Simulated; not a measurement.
**Scatterers in a linear Cu chain**

Which defect blocks the current most, and in which spin?

Calculated with an electronic-structure code; DFT PBEsol, plane waves, PAW; relaxation of a chain's period, in the first sound run; inputs show where later runs differ.

### Step 1. Set-up

The cell holds 1 atom: 1 Cu. Cell: a = 7.500 Å, b = 7.500 Å, c = 2.455 Å, α = 90.0°, β = 90.0°, γ = 90.0°. Vacuum lies along a and b. The structure's axis is c.

### Step 2. Relaxing the period

Band widths follow the bond lengths, so the chain is relaxed first. The atoms and the third cell vector are free; the box across stays fixed as vacuum. Moments are seeded so that a magnetic state can form if it lies lower. A Fermi-Dirac smearing is set since the result may be a metal. The pressure printed is a third of the stress's trace over the whole box, vacuum included; only the stress along the axis is relaxed.

The input, input.yaml:

```yaml
crystal:
  lattice:
    - [7.5, 0.0, 0.0]
    - [0.0, 7.5, 0.0]
    - [0.0, 0.0, 2.4552]
  atoms:
    - { symbol: Cu, position: [0.5, 0.5, 0.0], spin: 0.5 }
magnetization:
  spin_polarized: true
kpoints:
  mp_grid: { grid: [1, 1, 33] }
scf:
  occupations: { method: fermi_dirac, width: 0.05 }
hamiltonian:
  xc: pbesol
relax:
  cell: { fix: [a, b, alpha, beta, gamma] }
  max_steps: 60
```

Command:

```
dft run input.yaml --threads 4 --pin off --max-ram 8192MiB --backend cpu --events-out ev --progress --plain --runs-dir out
```

Numbers of over 12 decimals in the logs are rounded to 6 here.

Output:

```text
Engine: dft, x86_64-unknown-linux-gnu
Pseudopotentials: kind: paw
Pseudopotential: Cu, paw, valence charge 19, recommended cutoff 420 eV (normal), Cu.paw
Functional definition: PBEsol
  exchange = pbesol_x
  correlation = pbesol_c
Crystal: 1 atoms, lattice volume = 138.105 Å³
Basis set: ecut = 420 eV, 2681 PW (Γ), exchange–correlation on 108×108×36 points (8 copies of the dense FFT grid, shifted against one another)
Bands: 14, of which v1, the nominal top of the filled ones, is band 10 counted from 1 (9 counted from 0)
Symmetry: 16 space group operations
Space group: P4/mmm (ITA 123), of the structure as read, at distance tolerance 5.2e-5 Å
Magnetic group: BNS 123.339 (UNI 999), of the structure as read, at distance tolerance 5.2e-5 Å
k-points: 17 of 33
Non-local potential: Cu, projectors of the file, l = 0: 3, l = 1: 2, l = 2: 3, l = 3: 1
PAW form: soft (Blöchl's): semilocal exchange-correlation on the pseudo side does not see the compensation charge
PAW frozen core: Cu, regenerated for the run's functional, and the local potential with it (the file was generated under x = pbe(κ = 0.804, μ = 0.219515), c = pbe(β = 0.066725))
PAW one-centre angular grid: Cu, 590 points (default); XC on 64 Gauss nodes
Initial density: superposition of atomic densities (neutral atoms: chi_scale 0, normalization atom)
Starting moments: Σ|m| = 0.5 μB on 1 of 1 site
Initial wavefunctions: pseudopotential atomic-orbital guess
Functional: x = pbesol(κ = 0.804, μ = 0.123457), c = pbesol(β = 0.046)
SCF iter   1: F=—  HF=-6586.498395 eV  |F-HF|=—  |Δ(HF+E_count)|=         —  Δρ=2.98e-2 (↑2.98e-2 ↓2.02e-2)  dr2=2.08e0  dr2_m=4.67e-2  M=0.338 μB ∫|m|=0.350 μB  β_m=0.30  ethr=3.10e-3  ⟨swp⟩=5.0  Hψ=2654  notcnv=0
preconditioner: auto → LDOS  [metal: Δε(μ)=0.028 eV  Ē_g=6.009 eV  σ=0.050 eV  W_gap=0.14  n_scr=20 (ndim 8)  ℏωp=10.5 eV  f_vac=0.741  D(μ)=2.71/eV (n_scr^D=20)]
spin=Collinear: LDOS preconditioning applied to the charge; magnetization (m = ρ↑ − ρ↓) channel mixes plain (no charge-response kernel on spin).
SCF iter   2: F=—  HF=-6586.267843 eV  |F-HF|=—  |Δ(HF+E_count)|=   2.31e-1  Δρ=1.74e-2 (↑1.74e-2 ↓5.14e-3)  dr2=2.28e-1  dr2_m=1.39e-1  M=0.175 μB ∫|m|=0.199 μB  β_m=0.30  ethr=3.10e-3  ⟨swp⟩=2.0  Hψ=1058  notcnv=0  defer=6
SCF iter   3: F=—  HF=-6586.260168 eV  |F-HF|=—  |Δ(HF+E_count)|=   7.67e-3  Δρ=1.28e-2 (↑1.28e-2 ↓4.91e-3)  dr2=1.01e-1  dr2_m=9.25e-2  M=0.151 μB ∫|m|=0.172 μB  β_m=0.30  ethr=1.20e-3  ⟨swp⟩=1.0  Hψ=470  notcnv=0  defer=6
SCF iter   4: F=—  HF=-6586.264267 eV  |F-HF|=—  |Δ(HF+E_count)|=   4.10e-3  Δρ=8.75e-3 (↑8.00e-3 ↓8.75e-3)  dr2=6.71e-3  dr2_m=8.73e-2  M=0.111 μB ∫|m|=0.119 μB  β_m=0.30  ethr=5.30e-4  ⟨swp⟩=2.0  Hψ=612  notcnv=0  defer=6
SCF iter   5: F=—  HF=-6586.286966 eV  |F-HF|=—  |Δ(HF+E_count)|=   2.27e-2  Δρ=7.89e-3 (↑6.14e-3 ↓7.89e-3)  dr2=2.95e-3  dr2_m=6.21e-2  M=0.084 μB ∫|m|=0.094 μB  β_m=0.30  ethr=3.53e-5  ⟨swp⟩=2.1  Hψ=816  notcnv=0  defer=6
SCF iter   6: F=—  HF=-6586.290731 eV  |F-HF|=—  |Δ(HF+E_count)|=   3.76e-3  Δρ=6.23e-3 (↑4.62e-3 ↓6.23e-3)  dr2=2.56e-3  dr2_m=3.71e-2  M=0.074 μB ∫|m|=0.083 μB  β_m=0.30  ethr=1.56e-5  ⟨swp⟩=1.8  Hψ=547  notcnv=0  defer=6
SCF iter   7: F=—  HF=-6586.292960 eV  |F-HF|=—  |Δ(HF+E_count)|=   2.23e-3  Δρ=4.27e-3 (↑4.27e-3 ↓2.59e-3)  dr2=2.73e-3  dr2_m=1.49e-2  M=0.085 μB ∫|m|=0.091 μB  β_m=0.30  ethr=1.35e-5  ⟨swp⟩=2.0  Hψ=791  notcnv=0  defer=6
SCF iter   8: F=—  HF=-6586.293643 eV  |F-HF|=—  |Δ(HF+E_count)|=   6.83e-4  Δρ=3.59e-3 (↑2.94e-3 ↓3.59e-3)  dr2=3.96e-4  dr2_m=1.35e-2  M=0.065 μB ∫|m|=0.072 μB  β_m=0.30  ethr=1.35e-5  ⟨swp⟩=2.0  Hψ=669  notcnv=0  defer=6
SCF iter   9: F=—  HF=-6586.294346 eV  |F-HF|=—  |Δ(HF+E_count)|=   7.03e-4  Δρ=2.77e-3 (↑2.34e-3 ↓2.77e-3)  dr2=1.84e-4  dr2_m=8.26e-3  M=0.060 μB ∫|m|=0.066 μB  β_m=0.30  ethr=2.08e-6  ⟨swp⟩=1.9  Hψ=663  notcnv=0  defer=7
Mixer restart at iter 9: flushing history
spin-set hold released at iteration 9 (site moments contracting): the magnetisation degrees of freedom join the quasi-Newton model from the next iteration; the mixer history was flushed
SCF iter  10: F=—  HF=-6586.294793 eV  |F-HF|=—  |Δ(HF+E_count)|=   4.47e-4  Δρ=2.23e-3 (↑1.88e-3 ↓2.23e-3)  dr2=1.35e-4  dr2_m=5.34e-3  M=0.055 μB ∫|m|=0.061 μB  β_m=0.52  ethr=9.66e-7  ⟨swp⟩=1.9  Hψ=647  notcnv=0  defer=7
SCF iter  11: F=—  HF=-6586.295678 eV  |F-HF|=—  |Δ(HF+E_count)|=   8.85e-4  Δρ=9.13e-4 (↑5.33e-4 ↓9.13e-4)  dr2=1.52e-4  dr2_m=6.60e-4  M=0.031 μB ∫|m|=0.035 μB  β_m=0.64  ethr=7.09e-7  ⟨swp⟩=2.2  Hψ=880  notcnv=0  defer=7
SCF iter  12: F=—  HF=-6586.295817 eV  |F-HF|=—  |Δ(HF+E_count)|=   1.39e-4  Δρ=4.28e-4 (↑4.28e-4 ↓9.78e-5)  dr2=9.40e-5  dr2_m=7.95e-5  M=0.018 μB ∫|m|=0.020 μB  β_m=0.59  ethr=7.09e-7  ⟨swp⟩=2.0  Hψ=689  notcnv=0  defer=7
SCF iter  13: F=—  HF=-6586.295859 eV  |F-HF|=—  |Δ(HF+E_count)|=   4.17e-5  Δρ=2.06e-4 (↑2.06e-4 ↓1.38e-4)  dr2=3.79e-6  dr2_m=3.71e-5  M=0.013 μB ∫|m|=0.014 μB  β_m=0.80  ethr=4.95e-7  ⟨swp⟩=1.9  Hψ=652  notcnv=0  defer=7
SCF iter  14: F=—  HF=-6586.295901 eV  |F-HF|=—  |Δ(HF+E_count)|=   4.27e-5  Δρ=1.55e-4 (↑1.41e-4 ↓1.55e-4)  dr2=7.79e-5  dr2_m=1.35e-7  M=0.000 μB ∫|m|=0.000 μB  β_m=0.80  ethr=1.99e-8  ⟨swp⟩=2.2  Hψ=939  notcnv=0  defer=7
SCF iter  15: F=—  HF=-6586.295892 eV  |F-HF|=—  |Δ(HF+E_count)|=   9.34e-6  Δρ=2.01e-5 (↑2.01e-5 ↓4.66e-6)  dr2=6.51e-7  dr2_m=9.61e-8  M=0.001 μB ∫|m|=0.001 μB  β_m=0.87  ethr=1.99e-8  ⟨swp⟩=2.0  Hψ=782  notcnv=0  defer=7
SCF iter  16: F=—  HF=-6586.295893 eV  |F-HF|=—  |Δ(HF+E_count)|=   4.64e-7  Δρ=1.01e-5 (↑4.82e-6 ↓1.01e-5)  dr2=2.38e-8  dr2_m=6.91e-8  M=0.000 μB ∫|m|=0.001 μB  β_m=0.93  ethr=5.26e-10  ⟨swp⟩=2.1  Hψ=1613  notcnv=0
SCF iter  17: F=—  HF=-6586.295893 eV  |F-HF|=—  |Δ(HF+E_count)|=   4.42e-8  Δρ=2.36e-6 (↑2.36e-6 ↓1.29e-6)  dr2=1.14e-9  dr2_m=4.19e-9  M=0.000 μB ∫|m|=0.000 μB  β_m=0.97  ethr=1.25e-10  ⟨swp⟩=3.4  Hψ=1285  notcnv=0
SCF iter  18: F=—  HF=-6586.295893 eV  |F-HF|=—  |Δ(HF+E_count)|=   2.07e-9  Δρ=9.56e-7 (↑9.56e-7 ↓2.21e-7)  dr2=5.11e-10  dr2_m=4.29e-10  M=0.000 μB ∫|m|=0.000 μB  β_m=0.98  ethr=5.98e-12  ⟨swp⟩=2.9  Hψ=1040  notcnv=0
SCF iter  19: F=-6586.295893 eV  HF=-6586.295893 eV  |F-HF|=1.27e-11  |Δ(HF+E_count)|=  1.68e-10  Δρ=1.31e-7 (↑1.31e-7 ↓2.55e-8)  dr2=2.02e-11  dr2_m=3.99e-12  M=0.000 μB ∫|m|=0.000 μB  ethr=2.69e-12  ⟨swp⟩=2.1  Hψ=939  notcnv=0
[...]
iter 11 did not close the SCF: its close was put off for a magnetic moment that had not settled (scf_convergence_deferred on its scf_iter line)
SCF iter  11: F=-6586.390887 eV  HF=-6586.390887 eV  |F-HF|=3.77e-10  |Δ(HF+E_count)|=   2.48e-8  Δρ=2.10e-6 (↑1.91e-6 ↓2.10e-6)  dr2=9.12e-10  dr2_m=4.49e-9  M=0.000 μB ∫|m|=0.000 μB  β_m=0.90  ethr=7.02e-11  ⟨swp⟩=2.1  Hψ=1749  notcnv=0
iter 12 did not close the SCF: its close was put off for a magnetic moment that had not settled (scf_convergence_deferred on its scf_iter line)
SCF iter  12: F=-6586.390887 eV  HF=-6586.390887 eV  |F-HF|=5.46e-12  |Δ(HF+E_count)|=   6.90e-9  Δρ=4.94e-7 (↑2.86e-7 ↓4.94e-7)  dr2=6.31e-11  dr2_m=1.64e-10  M=0.000 μB ∫|m|=0.000 μB  β_m=0.95  ethr=4.80e-12  ⟨swp⟩=1.8  Hψ=1689  notcnv=0
SCF iter  13: F=-6586.390887 eV  HF=-6586.390887 eV  |F-HF|=5.46e-12  |Δ(HF+E_count)|=  2.75e-10  Δρ=5.55e-8 (↑5.55e-8 ↓2.52e-8)  dr2=1.40e-12  dr2_m=1.73e-12  M=0.000 μB ∫|m|=0.000 μB  ethr=1.00e-12  ⟨swp⟩=1.6  Hψ=1457  notcnv=0
the starting moments were not kept: the SCF closed with an absolute magnetisation of 9.3e-6 μB, where they sum to 0.5 μB in size (1 site). That is at most 0.1 of that sum. Measured as dr2_m measures the in/out step, that magnetisation stands 2.2e-10 eV from none, at or under the dr2_threshold of 1.0e-7 eV: it is no larger than a step whose dr2_m would equal this threshold.
SCF 3 converged in 13 iterations: F = -6586.390887 eV  dr2 = 1.40e-12
relax step   3: F+E_penalty+E_count = -6586.39088676 eV  Δ(F+E_penalty+E_count) = -4.379e-2 eV  max|allowed force component| = 0.000e0 eV/Å  Δτ_max = 0.0000 Å  P = -0.102 GPa  Ω = 127.337 Å³  energy of the carried Pulay correction = +8.882e-4 eV  fix = [a, b, alpha, beta, gamma]  reactions: a -0.096, b -0.096 GPa  (13 SCF iters, dr2 threshold 1.00e-7 eV, accepted)
[...]
relax step   4: F+E_penalty+E_count = -6586.39103992 eV  Δ(F+E_penalty+E_count) = -1.532e-4 eV  max|allowed force component| = 0.000e0 eV/Å  Δτ_max = 0.0000 Å  P = -0.050 GPa  Ω = 126.860 Å³  energy of the carried Pulay correction = +9.285e-4 eV  fix = [a, b, alpha, beta, gamma]  reactions: a -0.096, b -0.096 GPa  (10 SCF iters, dr2 threshold 3.30e-8 eV, accepted)
Basis set: ecut = 420 eV, 2479 PW (Γ), exchange–correlation on 108×108×32 points (8 copies of the dense FFT grid, shifted against one another)
Initial wavefunctions: pseudopotential atomic-orbital guess (no wavefunctions were taken with the density)
iter 1 solved again at ethr=2.23e-7 eV; its pass at ethr=3.10e-3 eV (dr2=4.24e-5 eV) is discarded
SCF iter   1: F=—  HF=-6586.390095 eV  |F-HF|=—  |Δ(HF+E_count)|=         —  Δρ=5.09e-5 (↑5.09e-5 ↓5.09e-5)  dr2=1.97e-6  dr2_m=6.58e-12  M=-0.000 μB ∫|m|=0.000 μB  β_m=0.30  ethr=2.23e-7  ⟨swp⟩=3.4  Hψ=3990  notcnv=0
preconditioner: auto → LDOS  [metal: Δε(μ)=0.108 eV  Ē_g=7.234 eV  σ=0.050 eV  W_gap=0.48  n_scr=20 (ndim 8)  ℏωp=10.9 eV  f_vac=0.756  D(μ)=1.80/eV (n_scr^D=8)]
spin=Collinear: LDOS preconditioning applied to the charge; magnetization (m = ρ↑ − ρ↓) channel mixes plain (no charge-response kernel on spin).
SCF iter   2: F=—  HF=-6586.390098 eV  |F-HF|=—  |Δ(HF+E_count)|=   3.09e-6  Δρ=7.51e-5 (↑7.51e-5 ↓7.51e-5)  dr2=1.61e-5  dr2_m=4.43e-12  M=-0.000 μB ∫|m|=0.000 μB  β_m=0.30  ethr=1.04e-8  ⟨swp⟩=2.0  Hψ=762  notcnv=0
SCF iter   3: F=—  HF=-6586.390099 eV  |F-HF|=—  |Δ(HF+E_count)|=   1.84e-7  Δρ=5.36e-5 (↑5.36e-5 ↓5.36e-5)  dr2=8.79e-6  dr2_m=2.85e-12  M=-0.000 μB ∫|m|=0.000 μB  β_m=0.65  ethr=1.04e-8  ⟨swp⟩=1.6  Hψ=600  notcnv=0
SCF iter   4: F=—  HF=-6586.390099 eV  |F-HF|=—  |Δ(HF+E_count)|=   1.12e-8  Δρ=1.84e-5 (↑1.84e-5 ↓1.84e-5)  dr2=1.46e-6  dr2_m=2.35e-13  M=-0.000 μB ∫|m|=0.000 μB  β_m=0.62  ethr=1.04e-8  ⟨swp⟩=1.6  Hψ=552  notcnv=0
SCF iter   5: F=—  HF=-6586.390099 eV  |F-HF|=—  |Δ(HF+E_count)|=   3.20e-7  Δρ=1.13e-6 (↑1.12e-6 ↓1.13e-6)  dr2=3.48e-9  dr2_m=1.05e-13  M=-0.000 μB ∫|m|=0.000 μB  β_m=0.77  ethr=7.66e-9  ⟨swp⟩=2.5  Hψ=704  notcnv=0
SCF iter   6: F=—  HF=-6586.390099 eV  |F-HF|=—  |Δ(HF+E_count)|=   1.06e-8  Δρ=4.57e-7 (↑4.57e-7 ↓4.46e-7)  dr2=4.56e-10  dr2_m=8.98e-14  M=-0.000 μB ∫|m|=0.000 μB  β_m=0.88  ethr=1.83e-11  ⟨swp⟩=2.0  Hψ=652  notcnv=0
SCF iter   7: F=—  HF=-6586.390099 eV  |F-HF|=—  |Δ(HF+E_count)|=   2.71e-8  Δρ=8.78e-8 (↑8.78e-8 ↓7.53e-8)  dr2=1.66e-11  dr2_m=8.13e-14  M=-0.000 μB ∫|m|=0.000 μB  β_m=0.92  ethr=2.40e-12  ⟨swp⟩=2.2  Hψ=622  notcnv=0
SCF iter   8: F=-6586.390099 eV  HF=-6586.390099 eV  |F-HF|=5.46e-12  |Δ(HF+E_count)|=  7.28e-12  Δρ=1.31e-8 (↑6.01e-9 ↓1.31e-8)  dr2=1.21e-13  dr2_m=7.19e-14  M=-0.000 μB ∫|m|=0.000 μB  ethr=1.00e-12  ⟨swp⟩=4.9  Hψ=1644  notcnv=0
the starting moments were not kept: the SCF closed with an absolute magnetisation of 2.2e-6 μB, where they sum to 0.5 μB in size (1 site). That is at most 0.1 of that sum.
SCF 5 converged in 8 iterations: F = -6586.390099 eV  dr2 = 1.21e-13
relax step   5: F+E_penalty+E_count = -6586.39009895 eV  Δ(F+E_penalty+E_count) = +9.410e-4 eV  max|allowed force component| = 0.000e0 eV/Å  Δτ_max = 0.0000 Å  P = -0.051 GPa  Ω = 126.860 Å³  fix = [a, b, alpha, beta, gamma]  reactions: a -0.094, b -0.094 GPa  stress off target by 3.57e-2 GPa on what of the cell is left free  SCF on the basis re-selected at this cell (its energy is not comparable with the rows above)  (8 SCF iters)
basis re-selected at this cell: Δ(F+E_penalty+E_count) = +9.410e-4 eV, ΔP = -0.000 GPa vs the last step (what re-selecting the basis moved, of the pressure what is left beyond the Pulay correction that the steps carried, after the strain that the cell walked since its last selection, with what the two solves' SCF thresholds leave and, on support functions, any second-order correction that the steps lacked; it is no measure of the basis error at this ecutwfc). The dense FFT grid was sized anew with the basis: this SCF ran on 54×54×16 points, the steps before it on 54×54×18, so part of this shift can come from that change (see relax.cell in the input reference). [rest of the remark cut]
SCF converged after 8 iterations
Magnetization: -0.0000 μB (9.5000 up, 9.5000 down)
Absolute magnetization: 0.0000 μB (∫|ρ↑−ρ↓|, with the PAW one-centre terms)
Spin contamination: 0.0000 ħ² per cell (⟨S²⟩ above its minimum at these occupations)
Per-site moments (μB) at R_I (Å): [(-2.129745744863902e-6, 0.930308)]
Free energy (F): -6586.390099 eV
Harris-Foulkes:  -6586.390099 eV  (|F-HF|=5.46e-12)
Internal energy: -6586.374396 eV  (E = F + TS)
E sigma→0 (E₀):  -6586.382248 eV
Entropy (-TS):   -0.015703 eV (-15.703 meV/atom)
Fermi energy:    -3.296299 eV
--- Per-component energies (eV) ---
  E_band       = -702.309087
  E_kinetic    = 300.417060
  E_local      = -9272.959411  (includes V_loc(G=0)·N_el)
  E_nonlocal   = 403.066896
  E_hartree    = 4222.977950
  E_xc         = -85.077187
  E_vxc        = -110.051244  (∫ρ·V_xc dr)
  E_paw        = -1636.765316  (= ΣΔE_a)
  E_vpaw       = -468.738582  (= ΣTr[D̂ρ^β])
  E_aug_tail   = 0.000258  (compensation charges beyond the density's cutoff)
  E_ewald      = -518.240848
  E_core_change = 0.206202  (= ΣΔE_core)
  E_smearing   = -0.015703  (= −TS)
  E_closure    = 0.000000  (closes the sum)
  Σ components = -6586.390099   (vs F -6586.390099, Δ=0.00e0)
--- Forces (eV/Å), atoms counted from 1 ---
  atom   1  Cu     0.00000000     0.00000000     0.00000000
  max |Σ_I F_I| component: 1.51e-28 eV/Å
--- Stress (GPa, compression-positive) ---
       -0.094046       0.000000       0.000000
        0.000000      -0.094046       0.000000
        0.000000       0.000000       0.035717
  P = ⅓ Tr σ = -0.0508 GPa (-0.508 kbar)
--- Relaxed structure (4 steps of the walk, 4 accepted, 1 SCFs on fresh bases) ---
  F+E_penalty+E_count = -6586.39009895 eV   max|allowed force component| = 0.000e0 eV/Å   (the final SCF, on the basis selected at the relaxed cell)
  cell:  # Å, volume = 126.8602 Å³
    - [7.5, 0.0, 0.0]
    - [0.0, 7.5, 0.0]
    - [0.0, 0.0, 2.255292]
  atoms:
    - { symbol: Cu, position: [0.5, 0.5, 0.0] }
```

Elapsed: 5.3 s, on 4 threads of Intel Xeon Platinum 8488C (Sapphire Rapids), shared host; peak memory 0.47 GiB; 19 s of CPU time.

Step by step:

```csv
step,energy less that of the first step (eV),largest force component (eV/Å),pressure (GPa),volume (Å³)
1,0.0000,0.0000,-0.84,138.10
2,-0.0512,0.0000,-0.65,134.15
3,-0.0950,0.0000,-0.10,127.34
4,-0.0951,0.0000,-0.05,126.86
5*,-0.0942,0.0000,-0.05,126.86
```

Relaxation steps marked * repeat the geometry before them on a plane-wave basis chosen anew for their cell, so energy and pressure can jump there.

```csv
cell as run,before,after,change
c (Å),2.455,2.255,-8.1 %
```

The relaxed structure:

```xyz
1
Lattice="7.5000 0.0000 0.0000 0.0000 7.5000 0.0000 0.0000 0.0000 2.2553" Properties=species:S:1:pos:R:3
Cu    3.7500    3.7500    0.0000
```

This step gave:

```yaml
energy_at_zero_smearing: -6586.3822 eV
cell_length_along_the_wire: 2.255 Å
```

The cell's length comes to 2.255 Å with no moment.

### Step 3. The wire at its relaxed period

This step: DFT PBEsol, plane waves, PAW; channels and complex bands of a perfect chain.

At the relaxed period the Bloch states of the perfect chain are found at each energy: those that move forward count the open channels, and those that decay describe how a disturbance dies away inside the wire itself. An energy step of 0.035 eV is under the 0.039 eV that the program asks for its thermal average at 300 K.

input.yaml, the sections that differ from step 2:

```yaml
crystal:
  lattice:
    - [7.5, 0.0, 0.0]
    - [0.0, 7.5, 0.0]
    - [0.0, 0.0, 2.255292233]
  atoms:
    - { symbol: Cu, position: [0.5, 0.5, 0.0] }
kpoints:
  mp_grid: { grid: [1, 1, 36] }
output:
  transmission:
    e_range: [-2, 2]
    de: 0.035
    kmesh: [1, 1]
    reduced_basis: true
    leads: [[0, 0]]
# scf, hamiltonian: as in step 2
# magnetization: removed
# relax: removed
```

Output:

```text
[...]
Crystal: 1 atoms, lattice volume = 126.860 Å³
Basis set: ecut = 420 eV, 2479 PW (Γ)
Bands: 14, of which v1, the nominal top of the filled ones, is band 10 counted from 1 (9 counted from 0)
Symmetry: 16 space group operations
[...]
k-points: 19 of 36
[...]
SCF iter   1: F=—  HF=-6586.388952 eV  |F-HF|=—  |Δ(HF+E_count)|=         —  Δρ=3.75e-3  dr2=8.49e-3  ethr=1.77e-3  ⟨swp⟩=5.2  Hψ=1497  notcnv=0
[...]
SCF iter   7: F=-6586.390820 eV  HF=-6586.390820 eV  |F-HF|=2.94e-9  |Δ(HF+E_count)|=   2.99e-8  Δρ=1.40e-6  dr2=1.34e-9  ethr=5.26e-10  ⟨swp⟩=4.6  Hψ=800  notcnv=0
SCF 1 converged in 7 iterations: F = -6586.390820 eV  dr2 = 1.34e-9
[...]
transmission: 3 of 18 steps passed
transmission: 6 of 18 steps passed
[...]
transmission: 18 of 18 steps passed
SCF converged after 7 iterations
Free energy (F): -6586.390820 eV
[...]
Internal energy: -6586.376601 eV  (E = F + TS)
E sigma→0 (E₀):  -6586.383711 eV
Entropy (-TS):   -0.014220 eV (-14.220 meV/atom)
Fermi energy:    -3.290405 eV
[...]
--- Band table (eV; the first three rows and the last of 19) ---
  k-point 0: bands = [... 6 lower, -4.2230, -4.2205, -3.3652, -3.3652, -0.2037, -0.2037, 1.5849, 2.9176]
  k-point 1: bands = [... 6 lower, -4.2198, -4.2173, -3.3875, -3.3875, -0.1681, -0.1681, 1.6067, 2.9397]
  k-point 2: bands = [... 6 lower, -4.2104, -4.2080, -3.4518, -3.4518, -0.0637, -0.0637, 1.6722, 3.0061]
  k-point 18: bands = [... 6 lower, -3.8088, -3.8083, -3.4271, 0.8687, 3.9496, 6.9543, 6.9543, 8.6377]
--- Transmission ---
  basis      : 497 plane waves across, 3 finite elements along
  points     : 1, standing for a mesh of 1 x 1
  filling    : by the input's occupations and mesh, since the crystals that have channels conduct as metals do. If one of these is a semiconductor, that mesh has misplaced its level
  energies   : 115 from -2.000000 to 1.990000 eV about the Fermi level, 0.035000 eV apart; the leads are filled to 0.000000 eV, and channels, transmission and decay are at -0.005000 eV
  crystal 0  : Cu1, at the sites [0, 0], period 2.2553 Å: whole cells are its period
    offset         : up to 0.0000 Å between an atom of the period and one for which it stands
    filled         : 47.9 meV over the level at which it is neutral
    channels       : 1.000000e0 a spin
    conductance    : 1.5287e14 S/m² at 300 K; may be off by some 0.0 % by where its bands' edges are placed, 39.9 % from the distance to neutral
```

Wall time 5.4 s (4 threads); peak memory 0.47 GiB; 18 s of CPU time.

This step gave:

```
energy at zero smearing                                  : -6586.3837 eV
channels at the energy nearest the Fermi level, one spin : 1
conductance of the lead as this run defines it           : 1.110 G₀
band gap                                                 : 0 eV
```

Open channels of the lead, one spin against energy, zero at the Fermi level:

```csv
energy (eV),"open channels of the lead, one spin"
-2.000,1
-1.790,3
-1.615,3
-1.405,3
-1.195,3
-0.985,4
-0.810,6
-0.600,6
-0.390,4
-0.215,4
-0.005,1
0.205,1
0.415,1
0.590,1
0.800,1
1.010,1
1.185,1
1.395,1
1.605,1
1.815,1
```

The slowest values at each energy, most degenerate partners merged, listed up to 1.5 1/Å. Table of Im kz of the slowest decaying states by energy, zero at the Fermi level:

```csv
energy (eV),decay 1 (Å⁻¹),decay 2 (Å⁻¹),decay 3 (Å⁻¹),decay 4 (Å⁻¹)
-2.000,0.270,0.649,1.10,1.11
-1.790,0.567,1.02,1.03,1.35
-1.615,0.485,0.939,0.946,1.33
-1.405,0.357,0.817,0.824,1.32
-1.195,0.127,0.643,0.649,1.30
-0.985,0.308,0.316,1.28,1.28
-0.810,1.26,1.27,1.42,-
-0.600,1.24,1.25,1.39,-
-0.390,0.473,0.474,1.21,1.23
-0.215,0.692,0.692,1.19,1.22
-0.005,0.134,0.237,0.856,0.856
0.205,0.254,0.380,0.975,0.975
0.415,0.319,0.478,1.07,1.07
0.590,0.355,0.544,1.09,1.13
0.800,0.384,0.610,1.06,1.15
1.010,0.401,0.667,1.04,1.14
1.185,0.409,0.708,1.01,1.13
1.395,0.410,0.753,0.983,1.11
1.605,0.405,0.792,0.953,1.10
1.815,0.392,0.828,0.921,1.09
```

By hand: the program gives 1.5287 × 10^14 S/m² over the cell's cross-section of 56.25 Å² = 5.625 × 10^-19 m², so one cell conducts 8.599 × 10^-5 S. Divided by G0 = 2e²/h = 7.748 × 10^-5 S this is 1.11 G0, a resistance of 11.6 kΩ.

At the computed energy nearest the Fermi level there are 1 channel a spin, and the thermal average gives 1.11 G₀.

(Part 1 of 6 ends here.)

[Logs are printed without paths, hosts, clocks, repeated set-up lines and the standing remarks that a program may print on its own settings, such as how far it seeks lower states.]

[Hosts, paths, dates, database ids (printed as entryN), source tags and the programs' standing remarks are cut or masked in the printed files.]
